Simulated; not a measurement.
# NH3 on Pd(100), bridge start, 2x2 cell: work function, bands and core levels, part 3 of 4

Wanted: core-level shifts and unfolded surface bands for NH3 on Pd(100), bridge start, 2x2 cell. Spin–orbit coupling is left out of the bands throughout.

DFT, PBE, plane-wave PAW, scalar-relativistic; PAW set soft_1.

So far, work function, upper face (eV): step 2 (the clean face) 5.08; step 3 (relaxing the atoms) 2.65.

## Step 4: Bands by layer (continued)

A(k,E), bottom over k along the path and E. Zero: Fermi level.

Ten even steps from '_' (0.01 eV⁻¹) to '@' (4.10 eV⁻¹), each cell a mean:
```
__________..__..________..______..____________..______::--::::________
________..______________....__....__________....____--++::____________
______..____..____________......________....____++++++________________
__________..__..______________________..______..::::__________________
________..______..__..____......____..______..--______________________
==--..______..____..__....________..______..::__________________..--==
++****==::--..::::::--::--++**++==----------==........::::--==++##**++
####@@@@##==------==++##@@%%%%%%%%**++++++##******##**++++++++**%%####
--====##@@%%##==++**++++++++++++++******++==========++++++==**%%====--
----::..::%%@@@@##**##############%%**==++==--------------##++::::----
__..::----..::**##**========++======++########****++++==**==----::..__
________..----==++####**==--::--==++##%%%%####******##**==::....______
::::::----++**++--::..::----------------====++**######**==--::::::::::
....::--++**####@@%%==::..........::::::::..::::::::::==******==::....
####****++====------++++==::::::==========--------------====++****####
==========::....__::--::--++++++----::::::::::......::::::--==========
::::::__________......::::::::::::::....::..::::::::..__________::::::
____________________..__..........__....______________________________
______________________..__________..__________________________________
__________________________......______________________________________
______________________________________________________________________
______________________________________________________________________
```
Columns: k along the path (Å⁻¹) from 0 to 3.85; rows upwards: E (eV) from -7.7 to 3.49.

Peaks of A(k,E) at the labelled points: for each region the eleven nearest the zero at most, each over 6 % of that point's highest, less those above the energy where the solved bands run out; weight and spread sum the levels within three half widths or 0.3 eV, so near peaks share levels. Peaks of the spectral function, the first 40 of 131 rows:

| point | weight on | E (eV) | A (1/eV) | weight near the peak | rms spread of levels (eV) |
| --- | --- | --- | --- | --- | --- |
| M | total | -4.58 | 9.164 | 4.834 | 0.19 |
| M | total | -4.32 | 5.181 | 2.982 | 0.126 |
| M | total | -3.84 | 10.52 | 3.987 | 0.094 |
| M | total | -2.78 | 7.353 | 1.995 | 0.039 |
| M | total | -1.48 | 8.047 | 1.971 | 0.016 |
| M | total | -0.98 | 4.429 | 1.994 | 0.121 |
| M | total | -0.8 | 5.125 | 2.426 | 0.161 |
| M | total | -0.56 | 4.647 | 2.213 | 0.187 |
| M | total | -0.24 | 14.13 | 4.119 | 0.059 |
| M | total | 0.28 | 12.29 | 4.151 | 0.109 |
| M | total | 0.52 | 7.029 | 4.969 | 0.147 |
| M | top | -3.84 | 2.417 | 1.213 | 0.108 |
| M | top | -2.78 | 2.124 | 0.587 | 0.047 |
| M | top | -1.48 | 2.289 | 0.57 | 0.022 |
| M | top | -1.12 | 0.894 | 0.286 | 0.077 |
| M | top | -0.98 | 0.892 | 0.37 | 0.125 |
| M | top | -0.8 | 0.679 | 0.519 | 0.181 |
| M | top | -0.56 | 1.416 | 0.455 | 0.138 |
| M | top | -0.24 | 1.926 | 0.565 | 0.067 |
| M | top | 0.18 | 0.832 | 0.147 | 0.077 |
| M | top | 0.52 | 3.902 | 0.971 | 0.01 |
| M | top | 1.1 | 0.236 | 0.036 | 0 |
| M | middle | -4.84 | 5.367 | 2.555 | 0.128 |
| M | middle | -4.58 | 5.688 | 2.923 | 0.18 |
| M | middle | -4.32 | 2.361 | 1.719 | 0.118 |
| M | middle | -3.84 | 3.016 | 0.889 | 0.065 |
| M | middle | -2.78 | 2.53 | 0.684 | 0.035 |
| M | middle | -1.48 | 2 | 0.475 | 0.016 |
| M | middle | -0.98 | 2.092 | 0.911 | 0.112 |
| M | middle | -0.82 | 2.196 | 1.019 | 0.15 |
| M | middle | -0.24 | 6.178 | 1.754 | 0.055 |
| M | middle | 0.26 | 7.639 | 2.039 | 0.029 |
| M | bottom | -4.58 | 2.858 | 1.646 | 0.202 |
| M | bottom | -4.32 | 2.404 | 1.092 | 0.133 |
| M | bottom | -3.84 | 5.088 | 1.884 | 0.09 |
| M | bottom | -2.78 | 2.696 | 0.723 | 0.034 |
| M | bottom | -1.48 | 3.757 | 0.925 | 0.009 |
| M | bottom | -0.96 | 1.449 | 0.711 | 0.107 |
| M | bottom | -0.8 | 2.256 | 0.982 | 0.152 |
| M | bottom | -0.56 | 2.028 | 1.101 | 0.2 |

The DOS has structure finer than the step of the table below, so its rows give means over 1 eV, whole bins alone (the curve runs from -20.8 to 4.28 eV). Peaks (eV: height): total -9.1: 14.3, -3.9: 42.6, -2.4: 53.5, -0.2: 51.6; Pd 4d -3.9: 39.9, -2.4: 51.4, -0.2: 48.8; Pd 5p* 1.6: 6.18, 2.3: 7.49, 3.1: 7.61, 4.1: 9.76; N 2p -9.1: 9.46, -5.6: 4.05; H 1s -18.9: 2.35, -9.1: 4.40, 4.1: 0.586.

* holds the states left over by the projection beside any projected weight of its own. Table of DOS by E, zero at the Fermi level; means over each step; values in states/eV/cell:

| E (eV) | total | Pd 4d | Pd 5p* | N 2p | H 1s | Pd 5s | N 2s |
| --- | --- | --- | --- | --- | --- | --- | --- |
| -20 | 0 | 0 | 0 | 0 | 0 | 0 | 0 |
| -19 | 2.00 | 0.0160 | 0.00119 | 0.0271 | 0.681 | 0.00106 | 1.24 |
| -18 | 0.00115 | 0 | 0 | 1.6e-5 | 3.9e-4 | 6.1e-7 | 7.1e-4 |
| -17 | 0 | 0 | 0 | 0 | 0 | 0 | 0 |
| -16 | 0 | 0 | 0 | 0 | 0 | 0 | 0 |
| -15 | 0 | 0 | 0 | 0 | 0 | 0 | 0 |
| -14 | 0 | 0 | 0 | 0 | 0 | 0 | 0 |
| -13 | 0 | 0 | 0 | 0 | 0 | 0 | 0 |
| -12 | 0 | 0 | 0 | 0 | 0 | 0 | 0 |
| -11 | 0 | 0 | 0 | 0 | 0 | 0 | 0 |
| -10 | 0.00843 | 8.3e-5 | 1.8e-4 | 0.00557 | 0.00259 | 7.2e-7 | 0 |
| -9 | 3.99 | 0.0399 | 0.0850 | 2.64 | 1.23 | 2.9e-4 | 0 |
| -8 | 0 | 0 | 0 | 0 | 0 | 0 | 0 |
| -7 | 0.0552 | 9.4e-4 | 0.0525 | 0.00170 | 2.8e-5 | 8.8e-6 | 0 |
| -6 | 2.73 | 0.388 | 1.20 | 1.09 | 0.0121 | 0.00694 | 0.0325 |
| -5 | 10.5 | 7.70 | 2.36 | 0.356 | 0.0184 | 0.0845 | 0.0190 |
| -4 | 36.1 | 33.6 | 2.19 | 0.0714 | 0.0250 | 0.170 | 0.00697 |
| -3 | 37.3 | 35.8 | 1.39 | 0.0561 | 0.0142 | 0.0320 | 0.00421 |
| -2 | 45.5 | 43.4 | 1.97 | 0.0724 | 0.0243 | 0.0219 | 0.00766 |
| -1 | 44.9 | 42.6 | 2.18 | 0.0716 | 0.0477 | 0.0204 | 0.0185 |
| 0 | 35.3 | 32.2 | 2.85 | 0.0914 | 0.0611 | 0.0167 | 0.0483 |
| 1 | 5.83 | 1.53 | 4.03 | 0.0192 | 0.162 | 0.00841 | 0.0760 |
| 2 | 6.59 | 0.726 | 5.45 | 0.0264 | 0.292 | 0.00510 | 0.0893 |
| 3 | 7.47 | 0.424 | 6.64 | 0.0510 | 0.293 | 0.00264 | 0.0571 |

Sums over each group's atoms; a table of it gives point samples, which can step over narrow peaks. The DOS of the group by E, zero at the Fermi level; 7 of 11 lines; values in states/eV:

| E (eV) | other layers: Pd 4d | layer 1: Pd 4d | layer 3: Pd 4d | layer 2: Pd 4d | adsorbate: N 2p | adsorbate: H 1s | adsorbate: N 2s |
| --- | --- | --- | --- | --- | --- | --- | --- |
| -20 | 0 | 0 | 0 | 0 | 0 | 0 | 0 |
| -19 | 0 | 0.0365 | 0 | 1.0e-4 | 0.0620 | 1.56 | 2.84 |
| -18 | 0 | 0 | 0 | 0 | 0 | 0 | 0 |
| -17 | 0 | 0 | 0 | 0 | 0 | 0 | 0 |
| -16 | 0 | 0 | 0 | 0 | 0 | 0 | 0 |
| -15 | 0 | 0 | 0 | 0 | 0 | 0 | 0 |
| -14 | 0 | 0 | 0 | 0 | 0 | 0 | 0 |
| -13 | 0 | 0 | 0 | 0 | 0 | 0 | 0 |
| -12 | 0 | 0 | 0 | 0 | 0 | 0 | 0 |
| -11 | 0 | 0 | 0 | 0 | 0 | 0 | 0 |
| -10 | 0 | 0 | 0 | 0 | 0 | 0 | 0 |
| -9 | 0 | 0.0624 | 0 | 1.9e-4 | 4.12 | 1.92 | 5.0e-6 |
| -8 | 0 | 0 | 0 | 0 | 0 | 0 | 0 |
| -7 | 0 | 0 | 0 | 0 | 0 | 0 | 0 |
| -6 | 0.0247 | 0.0574 | 0.0104 | 0.0171 | 0.213 | 0.00103 | 0.00424 |
| -5 | 0.911 | 0.284 | 1.07 | 0.799 | 0.123 | 0.0186 | 0.0128 |
| -4 | 15.2 | 5.62 | 7.04 | 10.2 | 0.0783 | 0.0344 | 0.00838 |
| -3 | 14.4 | 7.26 | 7.44 | 6.77 | 0.0565 | 0.0158 | 0.00390 |
| -2 | 16.8 | 10.7 | 5.95 | 6.92 | 0.0787 | 0.0237 | 0.00660 |
| -1 | 17.5 | 10.6 | 7.37 | 7.16 | 0.0717 | 0.0456 | 0.0206 |
| 0 | 16.3 | 6.58 | 9.43 | 8.28 | 0.115 | 0.0395 | 0.0433 |
| 1 | 0.555 | 0.326 | 0.298 | 0.331 | 0.0158 | 0.152 | 0.0726 |
| 2 | 0.202 | 0.120 | 0.108 | 0.122 | 0.0201 | 0.254 | 0.0820 |
| 3 | 0.160 | 0.0780 | 0.0855 | 0.105 | 0.0598 | 0.329 | 0.0602 |
| 4 | 0.0998 | 0.0621 | 0.0622 | 0.0585 | 0.141 | 0.514 | 0.0513 |

This run's widths, added to any smearing of the DOS itself: Gaussian 0.1 eV, Lorentzian 0.1 eV plus 0.08 an eV of depth. Intensity against binding energy, zero at the Fermi level; values in % of the maximum within 13 eV:

| binding energy (eV) | 21.2 eV | 40.8 eV | 100 eV | 1486.7 eV | 5414.7 eV |
| --- | --- | --- | --- | --- | --- |
| -1 | 2.36 | 2.37 | 2.56 | 2.32 | 2.32 |
| 0 | 54.6 | 53.8 | 54.6 | 54.7 | 54.8 |
| 1 | 94.4 | 97.3 | 95.4 | 93.4 | 93.0 |
| 2 | 90.3 | 93.3 | 91.3 | 89.3 | 88.8 |
| 3 | 75.9 | 76.2 | 75.5 | 75.6 | 75.5 |
| 4 | 68.2 | 66.9 | 68.7 | 68.1 | 68.4 |
| 5 | 19.2 | 18.1 | 29.4 | 17.7 | 18.1 |
| 6 | 6.77 | 6.09 | 25.4 | 3.70 | 3.84 |
| 7 | 2.17 | 1.93 | 6.12 | 1.44 | 1.46 |
| 8 | 2.36 | 1.83 | 9.67 | 0.845 | 0.846 |
| 9 | 10.9 | 7.26 | 58.1 | 0.713 | 0.663 |
| 10 | 2.78 | 1.95 | 13.9 | 0.431 | 0.422 |
| 11 | 0.889 | 0.690 | 3.86 | 0.308 | 0.308 |
| 12 | - | 0.413 | 2.01 | 0.241 | 0.242 |
| 13 | - | 0.298 | 1.43 | 0.197 | 0.199 |
| 14 | - | 0.239 | 1.28 | 0.168 | 0.171 |
| 15 | - | 0.209 | 1.43 | 0.150 | 0.156 |
| 16 | - | 0.208 | 2.01 | 0.148 | 0.158 |
| 17 | - | 0.262 | 3.79 | 0.177 | 0.199 |
| 18 | - | 0.524 | 10.5 | 0.326 | 0.390 |
| 19 | - | 0.977 | 21.8 | 0.586 | 0.721 |
| 20 | - | 0.401 | 8.02 | 0.251 | 0.300 |

Maxima picked by a test of local sharpness, so broad peaks and shoulders can be missing; peaks within 0.45 eV of a curve's cut are left out. Valence peaks, by row:

| photon energy (eV) | binding energy (eV) | height (% of the maximum within 13 eV) | main shell | its share (%) |
| --- | --- | --- | --- | --- |
| 21.2 | 9.15 | 11.76 | N 2p | 73.98 |
| 21.2 | 3.85 | 70.49 | Pd 4d | 99.01 |
| 21.2 | 2.4 | 96.88 | Pd 4d | 99.4 |
| 21.2 | 0.8 | 95.67 | Pd 4d | 99.31 |
| 21.2 | 0.3 | 100 | Pd 4d | 99.27 |
| 40.8 | 9.15 | 7.814 | N 2p | 83.32 |
| 40.8 | 3.8 | 69.81 | Pd 4d | 99.38 |
| 40.8 | 2.35 | 97.78 | Pd 4d | 99.62 |
| 40.8 | 1.6 | 94.88 | Pd 4d | 99.69 |
| 40.8 | 0.8 | 98.4 | Pd 4d | 99.61 |
| 40.8 | 0.3 | 100 | Pd 4d | 99.55 |
| 100 | 18.9 | 22.2 | N 2s | 93.17 |
| 100 | 9.15 | 63.07 | N 2p | 93.73 |
| 100 | 5.6 | 49.99 | N 2p | 83.26 |
| 100 | 3.85 | 70.8 | Pd 4d | 93.76 |
| 100 | 2.35 | 96.44 | Pd 4d | 96.2 |
| 100 | 1.6 | 92.39 | Pd 4d | 96.73 |
| 100 | 0.8 | 96.72 | Pd 4d | 95.84 |
| 100 | 0.3 | 100 | Pd 4d | 95.02 |
| 1487 | 3.85 | 70.41 | Pd 4d | 99.7 |
| 1487 | 2.4 | 96.41 | Pd 4d | 99.82 |
| 1487 | 0.75 | 94.9 | Pd 4d | 99.78 |
| 1487 | 0.3 | 100 | Pd 4d | 99.76 |
| 5415 | 3.85 | 70.57 | Pd 4d | 98.98 |
| 5415 | 2.4 | 96.04 | Pd 4d | 99.42 |
| 5415 | 0.75 | 94.61 | Pd 4d | 99.31 |
| 5415 | 0.3 | 100 | Pd 4d | 99.3 |

The planar mean, electrostatic potential oscillates, so the rows of the table below give means over windows of 1 Å about each position, cut where the curve ends. Its maxima inside the range that stand out by 2 % of the span (Å: eV): 1.8: 5.10, 8.4: -0.774, 10.5: -1.14, 12.5: -1.05, 14.4: -0.910, 16.7: 3.30. Its minima: 7.5: -15.2, 9.4: -15.2, 11.5: -15.3, 13.4: -15.4, 15.4: -15.2, 17.9: -1.22.

From the Fermi level. The planar mean, electrostatic potential by z; means over each step:

| z (Å) | planar mean, electrostatic potential (eV) |
| --- | --- |
| 0 | 3.84 |
| 1 | 4.57 |
| 2 | 5.09 |
| 3 | 5.09 |
| 4 | 5.09 |
| 5 | 5.02 |
| 6 | 4.01 |
| 7 | -7.50 |
| 8 | -8.06 |
| 9 | -8.64 |
| 10 | -7.89 |
| 11 | -9.19 |
| 12 | -7.55 |
| 13 | -9.62 |
| 14 | -7.00 |
| 15 | -9.90 |
| 16 | -5.36 |
| 17 | 2.41 |
| 18 | -0.00674 |
| 19 | 2.41 |
| 20 | 2.63 |
| 21 | 2.65 |
| 22 | 2.65 |
| 23 | 2.65 |
| 24 | 2.80 |

The intensity has structure finer than the step of the table below, so its rows give means over 1 eV, whole bins alone (the curve runs from -20.8 to 1.38 eV). Peaks (eV: height): N K -9.1: 99.8, -5.6: 69.4; N K, E along x -9.1: 148; N K, E along y -9.1: 149; N K, E along z -5.6: 203; Pd L-beta2 -1.8: 100.0.

Shapes are the site's partial DOS without matrix elements, which overweights lines from ligand s bands. Intensity against emission energy less the core level's binding energy, zero at the Fermi level; means over each step; values in % of the unpolarised maximum:

| emission energy less the core level's binding energy (eV) | N K | N K, E along x | N K, E along y | N K, E along z | Pd L-beta2 |
| --- | --- | --- | --- | --- | --- |
| -20 | 0.422 | 0.249 | 0.248 | 0.769 | 0.831 |
| -19 | 0.747 | 0.304 | 0.301 | 1.64 | 0.936 |
| -18 | 0.581 | 0.374 | 0.373 | 0.996 | 1.06 |
| -17 | 0.470 | 0.474 | 0.474 | 0.463 | 1.21 |
| -16 | 0.529 | 0.623 | 0.622 | 0.342 | 1.39 |
| -15 | 0.680 | 0.854 | 0.853 | 0.331 | 1.62 |
| -14 | 0.952 | 1.24 | 1.24 | 0.369 | 1.92 |
| -13 | 1.47 | 1.98 | 1.97 | 0.448 | 2.31 |
| -12 | 2.61 | 3.63 | 3.62 | 0.580 | 2.84 |
| -11 | 6.10 | 8.77 | 8.72 | 0.805 | 3.57 |
| -10 | 27.7 | 41.2 | 40.7 | 1.26 | 4.63 |
| -9 | 75.9 | 112 | 113 | 2.19 | 6.26 |
| -8 | 17.4 | 23.9 | 24.2 | 4.07 | 8.95 |
| -7 | 8.84 | 6.56 | 6.58 | 13.4 | 13.9 |
| -6 | 39.9 | 3.24 | 3.02 | 114 | 24.1 |
| -5 | 27.7 | 1.93 | 1.78 | 79.4 | 44.5 |
| -4 | 7.18 | 1.37 | 1.36 | 18.8 | 71.1 |
| -3 | 4.69 | 1.17 | 1.19 | 11.7 | 90.4 |
| -2 | 4.61 | 0.997 | 1.01 | 11.8 | 99.2 |
| -1 | 4.48 | 0.768 | 0.745 | 11.9 | 92.9 |
| 0 | 3.36 | 0.467 | 0.442 | 8.71 | 65.1 |

Shapes are the site's partial DOS without matrix elements, which overweights lines from ligand s bands. Emission peaks, by row:

| line | energy (eV) | height (%) |
| --- | --- | --- |
| N K | -9.15 | 100 |
| N K | -5.6 | 69.52 |
| N K | -2.35 | 5.09 |
| N K | -0.3 | 5.624 |
| N K, E along x | -9.15 | 148.8 |
| N K, E along y | -9.15 | 149.1 |
| N K, E along z | -5.6 | 203.5 |
| N K, E along z | -2.35 | 13.21 |
| N K, E along z | -0.3 | 15.58 |
| Pd L-beta2 | -1.85 | 100 |

The broadened DOS, unweighted empty DOS by E, zero at the Fermi level; read off at these points:

| E (eV) | broadened DOS, unweighted empty DOS (states/eV/cell) |
| --- | --- |
| -0.93 | 5.4e-4 |
| -0.72 | 0.0198 |
| -0.53 | 0.330 |
| -0.23 | 5.26 |
| -0.03 | 13.2 |
| 0.17 | 17.1 |
| 0.38 | 13.2 |
| 0.57 | 8.15 |
| 0.88 | 5.81 |
| 1.07 | 6.01 |
| 1.27 | 6.11 |
| 1.48 | 6.21 |
| 1.68 | 6.07 |
| 1.88 | 5.79 |
| 2.17 | 6.81 |
| 2.38 | 7.36 |
| 2.58 | 7.32 |
| 2.77 | 7.41 |
| 2.98 | 7.64 |
| 3.27 | 7.72 |
| 3.48 | 7.95 |
| 3.67 | 8.38 |

Recipe: projected DOS times atomic cross section and asymmetry factor (unpolarised light, 54.7° from the beam), occupied states only, Fermi edge at 300 K, a Lorentzian width of 0.1 eV growing by 0.08 eV per eV of binding energy, and a resolution of 0.1 eV. Each atom is damped by exp[−depth/(λ cos θ)], θ = 0° from the normal, λ from the universal curve. Curves are cut 10 eV under the photon energy, above any shell that the free atom's threshold puts out of reach, or at the lower edge of the window: 11.2 eV at 21.2 eV, 20.9 eV at 40.8 eV, 20.9 eV at 100 eV, 20.9 eV at 1486.7 eV and 20.9 eV at 5414.7 eV. A star in tables and legends marks shells that hold the states left over by the projection (6.0 % of the filled ones), a stand-in for orbitals that the files don't project on. Matrix elements of the solid and inelastic losses aren't modelled, nor non-dipole terms, which matter above 3 keV.

How the area divides among the shells (%):

| shell | 21.2 eV | 40.8 eV | 100 eV | 1486.7 eV | 5414.7 eV |
| --- | --- | --- | --- | --- | --- |
| N 2s | 0.0 | 0.4 | 9.4 | 0.3 | 0.4 |
| N 2p | 4.6 | 3.4 | 22.7 | 0.1 | 0.0 |
| Pd 4d | 94.4 | 95.8 | 66.4 | 99.3 | 98.6 |

Regions along c: top from 14.4 to 22.0 Å, middle from 10.5 to 14.4 Å, bottom from 3.5 to 10.5 Å.

The largest force component on a free atom is 0.036 eV/Å, a little over the usual target of 0.03 eV/Å. At the Fermi level the DOS is 44.59 states/eV a cell, and on the broadened curves Pd 4d holds 94 % of the total there.

## Step 5: Z+1 stand-in on atom 6

System of this step: AgH3Pd19N. The cell holds 24 atoms: 3 H, 1 N, 19 Pd and 1 Ag. Cell: a = 5.572 Å, b = 5.572 Å, c = 24.910 Å, α = 90.0°, β = 90.0°, γ = 90.0°. It derives from Pd. Regions: ad, 4 atoms (3 H and 1 N); L1, 4 atoms (3 Pd and 1 Ag); L2, 4 atoms (4 Pd); L3, 4 atoms (4 Pd); rest, 8 atoms (8 Pd). Vacuum lies along c.

An atom with a screened core hole acts much like the next element, so total energies with that element on different sites give core-level shifts.

Input file input.yaml:

```yaml
crystal:
  lattice:
    - [5.5720014357, 0.0, 0.0]
    - [0.0, 5.5720014357, 0.0]
    - [0.0, 0.0, 24.91]
  atoms:
    - { symbol: H, position: [0.6579977279, 5.2683e-05, 0.721997034] }
    - { symbol: H, position: [0.397899353, 0.1501687417, 0.7194957832] }
    - { symbol: H, position: [0.3979653429, 0.8498233483, 0.7194992258] }
    - { symbol: "N", position: [0.4871874458, 1.20074e-05, 0.7071443568] }
    - { symbol: Pd, position: [0.0002415945, -1.91e-08, 0.6151996579] }
    - { symbol: Ag, position: [0.5014669696, -1.7319e-06, 0.6204764429] }
    - { symbol: Pd, position: [0.000298148, 0.4999997555, 0.6171523023] }
    - { symbol: Pd, position: [0.5000305599, 0.4999995971, 0.6152155987] }
    - { symbol: Pd, position: [0.2509132056, 0.2492135525, 0.5381386335] }
    - { symbol: Pd, position: [0.7491420589, 0.2490483685, 0.5381400138] }
    - { symbol: Pd, position: [0.2509132834, 0.7507862976, 0.5381386258] }
    - { symbol: Pd, position: [0.7491418591, 0.7509515978, 0.5381400138] }
    - { symbol: Pd, position: [0.0, 0.0, 0.459253312] }
    - { symbol: Pd, position: [0.5, 0.0, 0.459253312] }
    - { symbol: Pd, position: [0.0, 0.5, 0.459253312] }
    - { symbol: Pd, position: [0.5, 0.5, 0.459253312] }
    - { symbol: Pd, position: [0.25, 0.25, 0.380168607] }
    - { symbol: Pd, position: [0.75, 0.25, 0.380168607] }
    - { symbol: Pd, position: [0.25, 0.75, 0.380168607] }
    - { symbol: Pd, position: [0.75, 0.75, 0.380168607] }
    - { symbol: Pd, position: [0.0, 0.0, 0.301083902] }
    - { symbol: Pd, position: [0.5, 0.0, 0.301083902] }
    - { symbol: Pd, position: [0.0, 0.5, 0.301083902] }
    - { symbol: Pd, position: [0.5, 0.5, 0.301083902] }
kpoints:
  mp_grid: { grid: [8, 8, 1] }
scf:
  occupations: { method: fermi_dirac, width: 0.05 }
  n_extra_bands: 20
hamiltonian:
  xc: pbe
  pseudopotentials: { kind: paw, paw: { folder: soft_1 } }
output:
  forces: true
  write_potential: true
  volumetric_format: []
efield:
  axis: 3
  dipole_correction: true
```

On the command line:

```
dft run input.yaml --threads 8 --pin off --max-ram 40960MiB --backend cuda --events-out ev --progress --plain --runs-dir out
```

Numbers of over 12 decimals in the logs are rounded to 6 here.

Log:

```text
[...]
Crystal: 24 atoms, lattice volume = 773.386 Å³
Basis set: ecut = 420 eV, 15135 PW (Γ), exchange–correlation on 80×80×360 points (8 copies of the dense FFT grid, shifted against one another)
Bands: 205, of which v1, the nominal top of the filled ones, is band 185 counted from 1 (184 counted from 0)
Symmetry: 1 space group operations
[...]
k-points: 34 of 64 (time reversal used)
[...]
SCF iter   1: F=—  HF=-140524.709615 eV  |F-HF|=—  |Δ(HF+E_count)|=         —  Δρ=1.06e-1  dr2=1.38e2  ethr=3.10e-3  p=-0.000 e·Å  D=-3.58e-8 V/Å  ΔV_dip=0.00 eV  dr2_dipole=3.54e0  V_vac-E_F(+/−)=2.69/2.69 eV  ⟨swp⟩=6.3  Hψ=24683  notcnv=0  defer=23
[...]
SCF iter   4: F=—  HF=-140503.332666 eV  |F-HF|=—  |Δ(HF+E_count)|=   1.29e-1  Δρ=4.96e-3  dr2=1.96e0  ethr=1.21e-3  p=0.358 e·Å  D=8.38e-2 V/Å  ΔV_dip=-2.09 eV  dr2_dipole=4.77e-5  V_vac-E_F(+/−)=2.76/4.85 eV  ⟨swp⟩=2.5  Hψ=11604  notcnv=0  defer=246
[...]
SCF 1 converged in 15 iterations: F = -140503.251362 eV  dr2 = 6.89e-8
[...]
SCF converged after 15 iterations
[...]
```

Elapsed: 5.5 s, on 1 × NVIDIA GB200 with 8 threads of Arm Neoverse V2, shared host; peak memory 1.7 GiB; 22 s of CPU time.

This run has no spin polarisation although its electron count is odd.

This step gave:

```
free energy             : -140503.2514 eV
energy at zero smearing : -140503.0677 eV
smearing term TS        : 0.3673 eV
Fermi energy            : 5.266 eV
```

(Part 3 of 4 ends here.)

[Logs are printed without paths, hosts, clocks, repeated set-up lines and the standing remarks that a program may print on its own settings, such as how far it seeks lower states.]

[Hosts, paths, dates, database ids (printed as entryN), source tags and the programs' standing remarks are cut or masked in the printed files.]

[Maps of the electrostatic potential energy from the program leave out the sawtooth potential of an applied field or a dipole correction, so their vacuum need not be flat; work functions include it.]
